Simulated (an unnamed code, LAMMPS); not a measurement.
## Finding the fault: glassy 22BaO-78TiO2 (mol %) (89 atoms)

Program: the unnamed code. The cell: 7 Ba, 25 Ti and 57 O.

File input.yaml:

```yaml
crystal:
  lattice:
    - [10.81076, 0.0, 0.0]
    - [0.0, 10.81076, 0.0]
    - [0.0, 0.0, 10.81076]
  atoms:
    - { symbol: Ba, position: [0.10542, 0.7117, 0.4596] }
    - { symbol: Ba, position: [0.17668, 0.53919, 0.14594] }
    - { symbol: Ba, position: [0.93162, 0.1732, 0.99345] }
    - { symbol: Ba, position: [0.56854, 0.39503, 0.83041] }
    - { symbol: Ba, position: [0.76596, 0.6265, 0.6178] }
    - { symbol: Ba, position: [0.27309, 0.95354, 0.85952] }
    - { symbol: Ba, position: [0.70475, 0.96321, 0.42488] }
    - { symbol: Ti, position: [0.31406, 0.17664, 0.05466] }
    - { symbol: Ti, position: [0.27451, 0.61882, 0.809] }
    - { symbol: Ti, position: [0.08192, 0.86764, 0.1433] }
    - { symbol: Ti, position: [0.73903, 0.95727, 0.79859] }
    - { symbol: Ti, position: [0.61114, 0.3546, 0.4404] }
    - { symbol: Ti, position: [0.52437, 0.69062, 0.39246] }
    - { symbol: Ti, position: [0.58477, 0.28951, 0.14158] }
    - { symbol: Ti, position: [0.77303, 0.21411, 0.63528] }
    - { symbol: Ti, position: [0.04804, 0.98578, 0.61515] }
    - { symbol: Ti, position: [0.98103, 0.77372, 0.86563] }
    - { symbol: Ti, position: [0.66, 0.97306, 0.09668] }
    [... 65 atom lines left out ...]
    - { symbol: O, position: [0.65742, 0.69836, 0.30335] }
    - { symbol: O, position: [0.50299, 0.44272, 0.12708] }
    - { symbol: O, position: [0.35279, 0.64422, 0.45772] }
    - { symbol: O, position: [0.90529, 0.68319, 0.98443] }
    - { symbol: O, position: [0.20541, 0.94234, 0.55521] }
    - { symbol: O, position: [0.795, 0.03851, 0.6664] }
kpoints:
  mp_grid: { grid: [1, 1, 1] }
hamiltonian:
  xc: pbe
scf:
  occupations: { method: fixed }
  max_iter: 50
output:
  forces: true
```

Run with:

```bash
$ dft run input.yaml --threads 4 --pin off --max-ram 8192MiB --backend cpu --events-out ev --progress --plain --runs-dir out
```

Numbers of over 12 decimals in the logs are rounded to 6 here.

The program printed:

```text
Engine: dft, x86_64-unknown-linux-gnu
Pseudopotentials: kind: paw
Pseudopotential: Ba, paw, valence charge 10, recommended cutoff 420 eV (normal), Ba.paw
Pseudopotential: Ti, paw, valence charge 12, recommended cutoff 420 eV (normal), Ti.paw
Pseudopotential: O, paw, valence charge 6, recommended cutoff 420 eV (normal), O.paw
Functional definition: PBE
  parameter kappa = 0.804
  parameter beta = 0.066725
  exchange = pbe_x(kappa = kappa, mu = beta*pi^2/3)
  correlation = pbe_c(beta = beta)
Crystal: 89 atoms, lattice volume = 1263.481 Å³
Basis set: ecut = 420 eV, 24837 PW (Γ), exchange–correlation on 150×150×150 points (8 copies of the dense FFT grid, shifted against one another)
Bands: 445, of which v1, the nominal top of the filled ones, is band 356 counted from 1 (355 counted from 0)
Symmetry: 1 space group operations
Space group: P1 (ITA 1), of the structure as read, at distance tolerance 1.1e-4 Å
k-points: 1
Non-local potential: Ba, projectors of the file, l = 0: 3, l = 1: 2, l = 2: 2, l = 3: 2
Non-local potential: Ti, projectors of the file, l = 0: 3, l = 1: 2, l = 2: 3, l = 3: 1
Non-local potential: O, projectors of the file, l = 0: 2, l = 1: 2, l = 2: 1
PAW form: soft (Blöchl's): semilocal exchange-correlation on the pseudo side does not see the compensation charge
PAW one-centre angular grid: Ba, 194 points (default); XC on 64 Gauss nodes
PAW one-centre angular grid: Ti, 590 points (default); XC on 64 Gauss nodes
PAW one-centre angular grid: O, 110 points (default); XC on 64 Gauss nodes
Initial density: superposition of atomic densities (neutral atoms: chi_scale 0, normalization atom), corrected by the library's trained network
Initial wavefunctions: pseudopotential atomic-orbital guess
Functional: x = pbe(κ = 0.804, μ = 0.219515), c = pbe(β = 0.066725)
SCF iter   1: F=—  HF=-137704.857232 eV  |F-HF|=—  |Δ(HF+E_count)|=         —  Δρ=5.66e-1  dr2=1.37e4  ethr=1.77e-3  ⟨swp⟩=9.0  Hψ=2454  notcnv=0  defer=86
preconditioner: auto → Resta (q_TF=auto, 2.480 Å⁻¹)  ε∞=4.9  [insulator: Δε(μ)=0.025 eV  Ē_g=11.997 eV  n_scr=340 (ndim 8)  ℏωp=23.6 eV  f_vac=0.114  ε∞_Penn≈4.9  vacuum switching on, ρ_ref=1.0e-2 e/Å³]
SCF iter   2: F=—  HF=-138474.303140 eV  |F-HF|=—  |Δ(HF+E_count)|=    7.69e2  Δρ=7.09e-1  dr2=2.61e4  ethr=1.77e-3  ⟨swp⟩=27.0  Hψ=8195  notcnv=0  defer=86
SCF iter   3: F=—  HF=-136807.197609 eV  |F-HF|=—  |Δ(HF+E_count)|=    1.67e3  Δρ=3.22e-1  dr2=1.28e3  ethr=1.77e-3  ⟨swp⟩=22.0  Hψ=5180  notcnv=0  defer=87
SCF iter   4: F=—  HF=-136548.105977 eV  |F-HF|=—  |Δ(HF+E_count)|=    2.59e2  Δρ=2.09e-1  dr2=5.81e2  ethr=1.77e-3  ⟨swp⟩=16.0  Hψ=3044  notcnv=0  defer=87
SCF iter   5: F=—  HF=-136560.542244 eV  |F-HF|=—  |Δ(HF+E_count)|=    1.24e1  Δρ=2.90e-1  dr2=2.68e3  ethr=1.77e-3  ⟨swp⟩=15.0  Hψ=3546  notcnv=0  defer=87  recentre
SCF iter   6: F=—  HF=-136432.310107 eV  |F-HF|=—  |Δ(HF+E_count)|=    1.28e2  Δρ=1.13e-1  dr2=2.37e2  ethr=1.77e-3  ⟨swp⟩=15.0  Hψ=2744  notcnv=0  defer=89
SCF iter   7: F=—  HF=-136474.362403 eV  |F-HF|=—  |Δ(HF+E_count)|=    4.21e1  Δρ=2.54e-1  dr2=1.27e3  ethr=1.77e-3  ⟨swp⟩=15.0  Hψ=2605  notcnv=0  defer=87  recentre
SCF iter   8: F=—  HF=-136395.313642 eV  |F-HF|=—  |Δ(HF+E_count)|=    7.90e1  Δρ=8.20e-2  dr2=1.10e2  ethr=1.77e-3  ⟨swp⟩=15.0  Hψ=2007  notcnv=0  defer=88
SCF iter   9: F=—  HF=-136384.063413 eV  |F-HF|=—  |Δ(HF+E_count)|=    1.13e1  Δρ=4.69e-2  dr2=5.09e1  ethr=1.77e-3  ⟨swp⟩=13.0  Hψ=2031  notcnv=0  defer=87
SCF iter  10: F=—  HF=-136390.794036 eV  |F-HF|=—  |Δ(HF+E_count)|=    6.73e0  Δρ=6.51e-2  dr2=8.97e1  ethr=1.77e-3  ⟨swp⟩=11.0  Hψ=1838  notcnv=0  defer=85
[...]
SCF iter  18: F=—  HF=-136378.369945 eV  |F-HF|=—  |Δ(HF+E_count)|=   2.13e-4  Δρ=1.02e-3  dr2=2.03e-2  ethr=7.80e-6  ⟨swp⟩=9.0  Hψ=728  notcnv=0  defer=87
SCF iter  19: F=—  HF=-136378.369716 eV  |F-HF|=—  |Δ(HF+E_count)|=   2.29e-4  Δρ=3.85e-4  dr2=2.71e-3  ethr=2.85e-6  ⟨swp⟩=6.0  Hψ=641  notcnv=0  defer=87
SCF iter  20: F=—  HF=-136378.370296 eV  |F-HF|=—  |Δ(HF+E_count)|=   5.80e-4  Δρ=2.39e-4  dr2=1.05e-3  ethr=3.81e-7  ⟨swp⟩=4.0  Hψ=727  notcnv=0  defer=87
SCF iter  21: F=—  HF=-136378.370476 eV  |F-HF|=—  |Δ(HF+E_count)|=   1.80e-4  Δρ=2.51e-4  dr2=1.49e-3  ethr=1.47e-7  ⟨swp⟩=5.0  Hψ=628  notcnv=0  defer=87
SCF iter  22: F=—  HF=-136378.370479 eV  |F-HF|=—  |Δ(HF+E_count)|=   3.02e-6  Δρ=9.68e-5  dr2=1.52e-4  ethr=1.47e-7  ⟨swp⟩=5.0  Hψ=373  notcnv=0  defer=87
SCF iter  23: F=—  HF=-136378.367964 eV  |F-HF|=—  |Δ(HF+E_count)|=   2.52e-3  Δρ=4.24e-5  dr2=2.91e-5  ethr=2.13e-8  ⟨swp⟩=4.0  Hψ=703  notcnv=0  defer=87
SCF iter  24: F=—  HF=-136378.367972 eV  |F-HF|=—  |Δ(HF+E_count)|=   7.82e-6  Δρ=1.77e-5  dr2=4.46e-6  ethr=4.09e-9  ⟨swp⟩=5.0  Hψ=699  notcnv=0  defer=87
SCF iter  25: F=—  HF=-136378.367973 eV  |F-HF|=—  |Δ(HF+E_count)|=   1.88e-6  Δρ=1.35e-5  dr2=4.79e-6  ethr=6.27e-10  ⟨swp⟩=5.0  Hψ=701  notcnv=0  defer=87
SCF iter  26: F=—  HF=-136378.367974 eV  |F-HF|=—  |Δ(HF+E_count)|=   4.79e-7  Δρ=8.93e-6  dr2=1.82e-6  ethr=6.27e-10  ⟨swp⟩=5.0  Hψ=538  notcnv=0  defer=87
SCF iter  27: F=-136378.367974 eV  HF=-136378.367974 eV  |F-HF|=1.75e-7  |Δ(HF+E_count)|=   1.41e-7  Δρ=4.49e-6  dr2=3.81e-7  ethr=1.40e-10  ⟨swp⟩=11.0  Hψ=1526  notcnv=0
SCF 1 converged in 27 iterations: F = -136378.367974 eV  dr2 = 3.81e-7
[...]
SCF converged after 27 iterations
Free energy (F): -136378.367974 eV
Harris-Foulkes:  -136378.367974 eV  (|F-HF|=1.75e-7)
Internal energy: -136378.367974 eV  (E = F + TS)
E sigma→0 (E₀):  -136378.367974 eV
Fermi energy:    9.371655 eV
--- Per-component energies (eV) ---
  E_band       = -6532.442017
  E_kinetic    = 18072.776690
  E_local      = -60820.342957  (includes V_loc(G=0)·N_el)
  E_nonlocal   = 3313.180723
  E_hartree    = 24420.319661
  E_xc         = -7845.693608
  E_vxc        = -9397.280658  (∫ρ·V_xc dr)
  E_paw        = -71781.676712  (= ΣΔE_a)
  E_vpaw       = -6541.562714  (= ΣTr[D̂ρ^β])
  E_aug_tail   = 0.144149  (compensation charges beyond the density's cutoff)
  E_ewald      = -41737.075921
  E_smearing   = -0.000000  (= −TS)
  E_closure    = -0.000000  (closes the sum)
  Σ components = -136378.367974   (vs F -136378.367974, Δ=0.00e0)
--- Forces (eV/Å), atoms counted from 1 ---
  atom   1  Ba     0.28119316     0.62115792     0.13655555
  atom   2  Ba    -0.47568748    -0.23838320    -0.33657586
  atom   3  Ba     0.28184012     0.31449550     0.81296729
  atom   4  Ba    -0.16513858    -0.08803121    -0.06298400
  atom   5  Ba    -0.17420627    -0.34199430    -0.30478119
  atom   6  Ba    -0.34866106    -0.38710097     0.09370573
  atom   7  Ba    -0.34915889     0.46628836     0.21311857
  atom   8  Ti    -0.27979033     1.31327234     2.54704745
  atom   9  Ti     0.46796880    -0.65818706     1.42868628
  atom  10  Ti     0.09934636     1.03581302    -0.63921481
  atom  11  Ti    -1.45682847    -0.45510567    -0.21066593
  atom  12  Ti    -0.56766919    -0.88208742     0.26596372
  atom  13  Ti    -3.35741668    -1.97546636    -0.31167045
  atom  14  Ti     0.02762966    -0.18057741     1.43422189
[...]
atom  88  O     -1.91116007    -0.36280018     1.57779355
  atom  89  O      1.38830661     0.21702260    -1.48060281
  max |Σ_I F_I| component: 5.51e-4 eV/Å
```

Elapsed: 50 s, on 4 threads of Intel Xeon Platinum 8488C (Sapphire Rapids), shared host; peak memory 1.8 GiB; 3.1 min of CPU time.

**Question.** What is wrong with this input, and how is it mended?

Atoms that overlap: crystal.atoms[52].position = [0.37800022, 0.1207, 0.40678].

The fix is to restore the position.

The run converged all the same, so the exit status doesn't show the fault.

[Logs are printed without paths, hosts, clocks, repeated set-up lines and the standing remarks that a program may print on its own settings, such as how far it seeks lower states.]

[Hosts, paths, dates, database ids (printed as entryN), source tags and the programs' standing remarks are cut or masked in the printed files.]
